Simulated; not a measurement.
## InGa3N4 (P3m1): what size, symmetry and threads cost in G0W0

How does the cost of G0W0 grow with the cell? The test case is InGa3N4 (P3m1).

Program: an electronic-structure code. Level of theory: G0W0 on LDA, plane waves, PAW. Results are calculated unless marked as measured.

**1. Set-up**

The structure is trigonal, space group P3m1 (No. 156). The conventional cell has a = 3.306 Å, b = 3.306 Å, c = 10.825 Å, α = 90.00°, β = 90.00°, γ = 120.00°. In has 4 N at 2.10 to 2.20 Å nearest. Nearest to Ga lie 4 N at 1.94 to 2.01 Å. Nearest to Ga lie 4 N at 1.97 to 2.01 Å. Nearest to N lie 1 Ga at 1.94 Å and 3 In at 2.10 Å. Nearest to N lie 4 Ga at 1.97 to 2.01 Å. Farther neighbours and most contacts between anions are not listed.

Structure file:

```cif
data_structure
_symmetry_space_group_name_H-M 'P 1'
_symmetry_Int_Tables_number 1
_cell_length_a 3.3056
_cell_length_b 3.3056
_cell_length_c 10.8252
_cell_angle_alpha 90.000
_cell_angle_beta 90.000
_cell_angle_gamma 120.000
_cell_volume 102.44
loop_
_atom_site_label
_atom_site_type_symbol
_atom_site_fract_x
_atom_site_fract_y
_atom_site_fract_z
_atom_site_occupancy
In1 In 0.00000 0.00000 0.99853 1
Ga2 Ga 0.66667 0.33333 0.25949 1
Ga3 Ga 0.66667 0.33333 0.73801 1
Ga4 Ga 0.00000 0.00000 0.49822 1
N5 N 0.66667 0.33333 0.07996 1
N6 N 0.66667 0.33333 0.55597 1
N7 N 0.00000 0.00000 0.31644 1
N8 N 0.00000 0.00000 0.79518 1
```

The cell and positions are those that the Materials Project relaxed with its own functionals (PBE, PBE+U or r2SCAN), kept fixed. The default PAW set here is soft_2. Its files were made with PBE.

**2. 8 atoms (1×1×1 cells), 6×6×2 mesh**

G0W0 replaces the xc potential by the self-energy, built once from these orbitals. Only a window of levels is corrected, while the sums run over the empty bands that the input names.

Input file input.yaml:

```yaml
crystal:
  lattice:
    - [3.3056061984, 0.0, 0.0]
    - [-1.6528030992, 2.8627389427, 0.0]
    - [0.0, 0.0, 10.825164]
  atoms:
    - { symbol: In, position: [0.0, 0.0, 0.998534] }
    - { symbol: Ga, position: [0.66666667, 0.33333333, 0.259491] }
    - { symbol: Ga, position: [0.66666667, 0.33333333, 0.738009] }
    - { symbol: Ga, position: [0.0, 0.0, 0.498224] }
    - { symbol: "N", position: [0.66666667, 0.33333333, 0.079963] }
    - { symbol: "N", position: [0.66666667, 0.33333333, 0.555965] }
    - { symbol: "N", position: [0.0, 0.0, 0.316436] }
    - { symbol: "N", position: [0.0, 0.0, 0.795179] }
kpoints:
  mp_grid: { grid: [6, 6, 2] }
hamiltonian:
  xc: lda
scf:
  occupations: { method: fixed }
gw:
  n_empty_bands: 108
  ecut_chi: 60.0
  qp_bands: [v1, c1]
  qp_kpoints: band_edges
  screening: { model: contour_deformation }
```

The run is started by

```console
$ dft run input.yaml --threads 16 --pin off --max-ram 36864MiB --backend cpu --events-out ev --progress --plain --runs-dir out
```

Numbers of over 12 decimals in the logs are rounded to 6 here.

The log of the run:

```text
Engine: dft, aarch64-unknown-linux-gnu
Pseudopotentials: kind: paw
Pseudopotential: In, paw, valence charge 13, recommended cutoff 420 eV (normal), In.paw
Pseudopotential: Ga, paw, valence charge 13, recommended cutoff 420 eV (normal), Ga.paw
Pseudopotential: N, paw, valence charge 5, recommended cutoff 420 eV (normal), N.paw
Functional definition: SPW92
  exchange = slater_x
  correlation = pw_c
Crystal: 8 atoms, lattice volume = 102.439 Å³
Basis set: ecut = 420 eV, 2041 PW (Γ)
Bands: 44, of which v1, the nominal top of the filled ones, is band 36 counted from 1 (35 counted from 0)
Symmetry: 6 space group operations
Space group: P3m1 (ITA 156), of the structure as read, at distance tolerance 4.7e-5 Å
k-points: 14 of 72 (time reversal used)
Non-local potential: In, projectors of the file, l = 0: 2, l = 1: 2, l = 2: 2, l = 3: 2
Non-local potential: Ga, projectors of the file, l = 0: 2, l = 1: 2, l = 2: 3, l = 3: 1
Non-local potential: N, projectors of the file, l = 0: 2, l = 1: 2, l = 2: 1
PAW form: soft (Blöchl's): semilocal exchange-correlation on the pseudo side does not see the compensation charge
PAW frozen core: In, regenerated for the run's functional, and the local potential with it (the file was generated under x = pbe(κ = 0.804, μ = 0.219515), c = pbe(β = 0.066725))
PAW frozen core: Ga, regenerated for the run's functional, and the local potential with it (the file was generated under x = pbe(κ = 0.804, μ = 0.219515), c = pbe(β = 0.066725))
PAW frozen core: N, regenerated for the run's functional, and the local potential with it (the file was generated under x = pbe(κ = 0.804, μ = 0.219515), c = pbe(β = 0.066725))
PAW one-centre angular grid: In, 590 points (default); XC on 64 Gauss nodes
PAW one-centre angular grid: Ga, 590 points (default); XC on 64 Gauss nodes
PAW one-centre angular grid: N, 110 points (default); XC on 64 Gauss nodes
Initial density: superposition of atomic densities (neutral atoms: chi_scale 0, normalization atom), corrected by the library's trained network
Initial wavefunctions: pseudopotential atomic-orbital guess
Functional: x = slater, c = lda
SCF iter   1: F=—  HF=-18076.687671 eV  |F-HF|=—  |Δ(HF+E_count)|=         —  Δρ=1.44e-2  dr2=2.13e-1  ethr=1.77e-3  ⟨swp⟩=5.0  Hψ=1927  notcnv=0  defer=79
preconditioner: auto → Resta (q_TF=auto, 2.573 Å⁻¹)  ε∞=4.9  [insulator: Δε(μ)=0.466 eV  Ē_g=15.714 eV  n_scr=38 (ndim 8)  ℏωp=31.1 eV  f_vac=0.011  ε∞_Penn≈4.9]
SCF iter   2: F=—  HF=-18076.629562 eV  |F-HF|=—  |Δ(HF+E_count)|=   5.81e-2  Δρ=3.90e-3  dr2=8.38e-3  ethr=2.96e-4  ⟨swp⟩=2.1  Hψ=885  notcnv=0  defer=84
SCF iter   3: F=—  HF=-18076.627016 eV  |F-HF|=—  |Δ(HF+E_count)|=   2.55e-3  Δρ=1.69e-3  dr2=1.83e-3  ethr=1.16e-5  ⟨swp⟩=2.1  Hψ=869  notcnv=0  defer=84
SCF iter   4: F=—  HF=-18076.626446 eV  |F-HF|=—  |Δ(HF+E_count)|=   5.71e-4  Δρ=4.79e-4  dr2=2.19e-4  ethr=2.54e-6  ⟨swp⟩=2.1  Hψ=781  notcnv=0  defer=84
SCF iter   5: F=—  HF=-18076.626397 eV  |F-HF|=—  |Δ(HF+E_count)|=   4.84e-5  Δρ=1.49e-4  dr2=2.25e-5  ethr=3.04e-7  ⟨swp⟩=2.0  Hψ=1038  notcnv=0  defer=55
SCF iter   6: F=—  HF=-18076.626394 eV  |F-HF|=—  |Δ(HF+E_count)|=   3.04e-6  Δρ=5.04e-5  dr2=2.79e-6  ethr=3.13e-8  ⟨swp⟩=2.0  Hψ=1029  notcnv=0  defer=46
SCF iter   7: F=—  HF=-18076.626394 eV  |F-HF|=—  |Δ(HF+E_count)|=   2.29e-7  Δρ=2.38e-5  dr2=4.96e-7  ethr=3.88e-9  ⟨swp⟩=2.0  Hψ=1048  notcnv=0  defer=46
SCF iter   8: F=-18076.626394 eV  HF=-18076.626394 eV  |F-HF|=2.40e-9  |Δ(HF+E_count)|=   2.18e-7  Δρ=5.38e-6  dr2=2.73e-8  ethr=1.39e-10  ⟨swp⟩=9.9  Hψ=2444  notcnv=0
SCF 1 converged in 8 iterations: F = -18076.626394 eV  dr2 = 2.73e-8
[...]
NSCF: frozen V_eff on 14 k-points
G₀W₀ screening: q 1/14
[... further progress lines ...]
SCF converged after 8 iterations
Free energy (F): -18076.626394 eV
Harris-Foulkes:  -18076.626394 eV  (|F-HF|=2.40e-9)
Internal energy: -18076.626394 eV  (E = F + TS)
E sigma→0 (E₀):  -18076.626394 eV
Fermi energy:    9.121283 eV
--- Per-component energies (eV) ---
  E_band       = -74.682144
  E_kinetic    = 1107.782069
  E_local      = -7344.458680  (includes V_loc(G=0)·N_el)
  E_nonlocal   = 1851.546404
  E_hartree    = 3268.869644
  E_xc         = -652.337106
  E_vxc        = -574.528007  (∫ρ·V_xc dr)
  E_paw        = -10242.268457  (= ΣΔE_a)
  E_vpaw       = -1652.770683  (= ΣTr[D̂ρ^β])
  E_aug_tail   = 0.000086  (compensation charges beyond the density's cutoff)
  E_ewald      = -6071.550506
  E_core_change = 5.790152  (= ΣΔE_core)
  E_smearing   = -0.000000  (= −TS)
  E_closure    = 0.000000  (closes the sum)
  Σ components = -18076.626394   (vs F -18076.626394, Δ=0.00e0)
--- Band table (eV; the first three rows and the last of 14) ---
  k-point 0: bands = [... 32 lower, 8.4344, 8.7112, 9.1213, 9.1213, 9.7047, 12.0414, 12.2609, 12.4305, ... 4 higher]
  k-point 1: bands = [... 32 lower, 8.5184, 8.5184, 9.1020, 9.1020, 10.7609, 11.3183, 12.2016, 12.6153, ... 4 higher]
  k-point 2: bands = [... 32 lower, 7.7813, 8.1294, 8.5400, 8.8756, 11.1810, 12.9290, 13.2450, 13.4995, ... 4 higher]
  k-point 13: bands = [... 32 lower, 6.5560, 6.8342, 6.8620, 6.9368, 13.8964, 14.5592, 14.6642, 14.8331, ... 4 higher]
--- G₀W₀: contour deformation, 7 samples at zero and on the imaginary axis and 2 off it, 72 q-points, 108 empty bands' worth ---
  eigenvalues of the whole cell's RPA ε∞ on this k-mesh (on a slab, of 1 + 4πα/V) = 10.1706, 14.4879, 14.4879; static W/v taken at q = 0 is 0.075194
  gw.qp_kpoints: band_edges: 9 of 14 stored k-points solved, in 1 pass; an edge of the gap read off the rows below is read off those points alone
    valence top: of the k-points left out ik 8 came nearest to being solved in a further pass, in band 36 (counted from 1, as in the quasiparticle table): it holds the edge there only if its correction is more favourable than any solved in that band by at least 0.981 eV; those differ by 0.154 eV
    conduction bottom: of the k-points left out ik 9 came nearest to being solved in a further pass, in band 37 (counted from 1, as in the quasiparticle table): it holds the edge there only if its correction is more favourable than any solved in that band by at least 2.035 eV; those differ by 0.614 eV
  `?` marks the rows in doubt; gw_qp.tsv's column doubts and the gw_qp event give each row's grounds
    ik  band        ε_KS         Σx   Σc(E_QP)       V_xc       Z   E_QP_lin       E_QP  E_QP is
     0    36      9.1213   -22.8784     3.4341   -19.7178  0.7138     9.3897     9.3947  root
     0    37      9.7047   -11.8853    -2.8974   -15.8202  0.7503    10.5322    10.7422  root ?
     1    36      9.1020   -22.8368     3.4568   -19.6528  0.7134     9.3698     9.3748  root
     1    37     10.7609   -13.1211    -2.5449   -16.8105  0.7367    11.6926    11.9054  root ?
     2    36      8.8756   -22.7530     3.4877   -19.4996  0.7130     9.1060     9.1099  root
     2    37     11.1810   -12.5000    -2.8712   -16.5693  0.7368    12.1660    12.3790  root ?
     3    36      8.8371   -22.6733     3.5156   -19.3885  0.7124     9.0641     9.0679  root
     3    37     11.4175   -12.0716    -3.0631   -16.3606  0.7350    12.4357    12.6434  root ?
     4    36      8.3794   -22.3798     3.5892   -18.9590  0.7108     8.5458     8.5479  root
     4    37     12.2505   -10.5207    -3.6919   -15.4427  0.7393    13.2788    13.4805  root ?
     5    36      8.3015   -22.2417     3.6237   -18.7779  0.7094     8.4594     8.4614  root
     5    37     12.0073   -10.0998    -3.6910   -14.9809  0.7452    12.9880    13.1973  root ?
     6    36      8.1343   -22.1534     3.6311   -18.6650  0.7096     8.2753     8.2769  root
     6    37     12.4203    -9.1365    -3.8728   -14.1322  0.7532    13.3285    13.5432  root ?
     7    36      8.0363   -21.9856     3.6695   -18.4472  0.7080     8.1660     8.1674  root
     7    37     12.3433    -9.3393    -3.8572   -14.3286  0.7533    13.2604    13.4754  root ?
    12    36      7.5687   -21.5354     3.6268   -18.0278  0.7088     7.6867     7.6878  root
    12    37     13.5527    -7.7302    -4.1813   -12.5280  0.7555    14.2431    14.1692  root ?
```

Elapsed: 19 s, on 16 threads of Arm Neoverse V2, shared host; peak memory 1.7 GiB.

Numbers from this step:

```
bands summed                                 : 144
RPA ε∞ on this mesh (eigenvalues)            : 10.17, 14.49, 14.49
plane waves in the screening matrix          : 97
q-points in the mesh                         : 72
G0W0 gap on the mesh                         : 1.347 eV
k of the valence top                         : 0, 0, 0
k of the conduction bottom                   : 0, 0, 0
starting gap on the mesh                     : 0.5834 eV
Z at the valence top                         : 0.7138
Z at the conduction bottom                   : 0.7503
least direct G0W0 gap on the computed points : 1.347 eV
```

The gap on the mesh goes from 0.58 eV to 1.35 eV, a correction of +0.76 eV. The program marks an edge row as in doubt. Between the two edge states, bare exchange in place of the xc potential would open the gap by 7.10 eV, and correlation takes back 6.33 eV.

**3. No symmetry, 6×6×2 mesh**

input.yaml: that of step 2 with these lines changed.

```diff
@@ -14,2 +14,3 @@
     - { symbol: "N", position: [0.0, 0.0, 0.795179] }
+  symmetry: { detect: false }
 kpoints:
```

The log of the run:

```text
[...]
Crystal: 8 atoms, lattice volume = 102.439 Å³
Basis set: ecut = 420 eV, 2041 PW (Γ)
Bands: 44, of which v1, the nominal top of the filled ones, is band 36 counted from 1 (35 counted from 0)
Symmetry: 1 space group operations
k-points: 40 of 72 (time reversal used)
[...]
29    37     12.0073   -10.0998    -3.6910   -14.9809  0.7452    12.9880    13.1973  root ?
    38    36      8.1343   -22.1534     3.6311   -18.6650  0.7096     8.2753     8.2769  root
    38    37     12.4203    -9.1365    -3.8728   -14.1322  0.7532    13.3285    13.5432  root ?
    39    36      8.0363   -21.9856     3.6695   -18.4472  0.7080     8.1660     8.1674  root
    39    37     12.3433    -9.3393    -3.8572   -14.3286  0.7533    13.2604    13.4754  root ?
[key lines of the parts left out:]
SCF converged after 8 iterations
Free energy (F): -18076.626394 eV
Fermi energy:    9.121283 eV
```

The job ended after 85 s (16 threads; peak memory 2 GiB).

Numbers from this step:

```
bands summed                                 : 144
RPA ε∞ on this mesh (eigenvalues)            : 10.17, 14.49, 14.49
plane waves in the screening matrix          : 97
G0W0 gap on the mesh                         : 1.347 eV
k of the valence top                         : 0, 0, 0
k of the conduction bottom                   : 0, 0, 0
starting gap on the mesh                     : 0.5834 eV
least direct G0W0 gap on the computed points : 1.347 eV
```

Against the run with 6×6×2 mesh, 108 empty bands, screening to 60 eV, the gap moves by +0.000 eV.

**4. 1 thread, 6×6×2 mesh**

input.yaml: that of step 3 with these lines changed.

```diff
@@ -14,3 +14,2 @@
     - { symbol: "N", position: [0.0, 0.0, 0.795179] }
-  symmetry: { detect: false }
 kpoints:
```

The run is started by

```console
$ dft run input.yaml --threads 1 --pin off --max-ram 36864MiB --backend cpu --events-out ev --progress --plain --runs-dir out
```

The log of the run:

```text
[...]
Crystal: 8 atoms, lattice volume = 102.439 Å³
Basis set: ecut = 420 eV, 2041 PW (Γ)
Bands: 44, of which v1, the nominal top of the filled ones, is band 36 counted from 1 (35 counted from 0)
Symmetry: 6 space group operations
[...]
k-points: 14 of 72 (time reversal used)
[...]
6    37     12.4203    -9.1365    -3.8728   -14.1322  0.7532    13.3285    13.5432  root ?
     7    36      8.0363   -21.9856     3.6695   -18.4472  0.7080     8.1660     8.1674  root
     7    37     12.3433    -9.3393    -3.8572   -14.3286  0.7533    13.2604    13.4754  root ?
    12    36      7.5687   -21.5354     3.6268   -18.0278  0.7088     7.6867     7.6878  root
    12    37     13.5527    -7.7302    -4.1813   -12.5280  0.7555    14.2431    14.1692  root ?
[key lines of the parts left out:]
SCF converged after 8 iterations
Free energy (F): -18076.626394 eV
Fermi energy:    9.121283 eV
```

The job ended after 3.1 min (1 thread; peak memory 0.45 GiB).

This step gave:

* bands summed: 144
* RPA ε∞ on this mesh (eigenvalues): 10.17, 14.49, 14.49
* plane waves in the screening matrix: 97
* G0W0 gap on the mesh: 1.347 eV
* k of the valence top: 0, 0, 0
* k of the conduction bottom: 0, 0, 0
* starting gap on the mesh: 0.5834 eV
* least direct G0W0 gap on the computed points: 1.347 eV

Against the run with 6×6×2 mesh, 108 empty bands, screening to 60 eV, the gap moves by +0.000 eV.

**5. 2 threads, 6×6×2 mesh**

input.yaml is that of step 4.

The run is started by

```console
$ dft run input.yaml --threads 2 --pin off --max-ram 36864MiB --backend cpu --events-out ev --progress --plain --runs-dir out
```

The log of the run:

```text
[...]
Crystal: 8 atoms, lattice volume = 102.439 Å³
Basis set: ecut = 420 eV, 2041 PW (Γ)
Bands: 44, of which v1, the nominal top of the filled ones, is band 36 counted from 1 (35 counted from 0)
Symmetry: 6 space group operations
[...]
k-points: 14 of 72 (time reversal used)
[...]
6    37     12.4203    -9.1365    -3.8728   -14.1322  0.7532    13.3285    13.5432  root ?
     7    36      8.0363   -21.9856     3.6695   -18.4472  0.7080     8.1660     8.1674  root
     7    37     12.3433    -9.3393    -3.8572   -14.3286  0.7533    13.2604    13.4754  root ?
    12    36      7.5687   -21.5354     3.6268   -18.0278  0.7088     7.6867     7.6878  root
    12    37     13.5527    -7.7302    -4.1813   -12.5280  0.7555    14.2431    14.1692  root ?
[key lines of the parts left out:]
SCF converged after 8 iterations
Free energy (F): -18076.626394 eV
Fermi energy:    9.121283 eV
```

Elapsed: 1.7 min, on 2 threads; peak memory 0.53 GiB; 3.3 min of CPU time.

(Unchanged from step 3.)

Against the run with 6×6×2 mesh, 108 empty bands, screening to 60 eV, the gap moves by +0.000 eV.

**6. 4 threads, 6×6×2 mesh**

input.yaml is that of step 5.

The run is started by

```console
$ dft run input.yaml --threads 4 --pin off --max-ram 36864MiB --backend cpu --events-out ev --progress --plain --runs-dir out
```

The log of the run:

```text
[...]
Crystal: 8 atoms, lattice volume = 102.439 Å³
Basis set: ecut = 420 eV, 2041 PW (Γ)
Bands: 44, of which v1, the nominal top of the filled ones, is band 36 counted from 1 (35 counted from 0)
Symmetry: 6 space group operations
[...]
k-points: 14 of 72 (time reversal used)
[...]
6    37     12.4203    -9.1365    -3.8728   -14.1322  0.7532    13.3285    13.5432  root ?
     7    36      8.0363   -21.9856     3.6695   -18.4472  0.7080     8.1660     8.1674  root
     7    37     12.3433    -9.3393    -3.8572   -14.3286  0.7533    13.2604    13.4754  root ?
    12    36      7.5687   -21.5354     3.6268   -18.0278  0.7088     7.6867     7.6878  root
    12    37     13.5527    -7.7302    -4.1813   -12.5280  0.7555    14.2431    14.1692  root ?
[key lines of the parts left out:]
SCF converged after 8 iterations
Free energy (F): -18076.626394 eV
Fermi energy:    9.121283 eV
```

Run time: 55 s. Hardware: 4 threads; peak memory 0.72 GiB.

(Unchanged from step 3.)

Against the run with 6×6×2 mesh, 108 empty bands, screening to 60 eV, the gap moves by +0.000 eV.

**7. 8 threads, 6×6×2 mesh**

input.yaml is that of step 6.

The run is started by

```console
$ dft run input.yaml --threads 8 --pin off --max-ram 36864MiB --backend cpu --events-out ev --progress --plain --runs-dir out
```

The log of the run:

```text
[...]
Crystal: 8 atoms, lattice volume = 102.439 Å³
Basis set: ecut = 420 eV, 2041 PW (Γ)
Bands: 44, of which v1, the nominal top of the filled ones, is band 36 counted from 1 (35 counted from 0)
Symmetry: 6 space group operations
[...]
k-points: 14 of 72 (time reversal used)
[...]
6    37     12.4203    -9.1365    -3.8728   -14.1322  0.7532    13.3285    13.5432  root ?
     7    36      8.0363   -21.9856     3.6695   -18.4472  0.7080     8.1660     8.1674  root
     7    37     12.3433    -9.3393    -3.8572   -14.3286  0.7533    13.2604    13.4754  root ?
    12    36      7.5687   -21.5354     3.6268   -18.0278  0.7088     7.6867     7.6878  root
    12    37     13.5527    -7.7302    -4.1813   -12.5280  0.7555    14.2431    14.1692  root ?
[key lines of the parts left out:]
SCF converged after 8 iterations
Free energy (F): -18076.626394 eV
Fermi energy:    9.121283 eV
```

Run time: 35 s. Hardware: 8 threads; peak memory 1.1 GiB.

(Unchanged from step 3.)

Against the run with 6×6×2 mesh, 108 empty bands, screening to 60 eV, the gap moves by +0.000 eV.

(Continued in part 2 of 2.)

[Paths, hosts, dates, memory and timing lines, banners, echoed tables and standing remarks are left out of the program output.]

[Logs are printed without paths, hosts, clocks, repeated set-up lines and the standing remarks that a program may print on its own settings, such as how far it seeks lower states.]

[Runs of the session that timed out or met a known fault of the program may be left out.]

[Cells called generated may have been cut or substituted from an entry of the Crystallography Open Database or the Materials Project.]

[Hosts, paths, dates, database ids (printed as entryN), source tags and the programs' standing remarks are cut or masked in the printed files.]
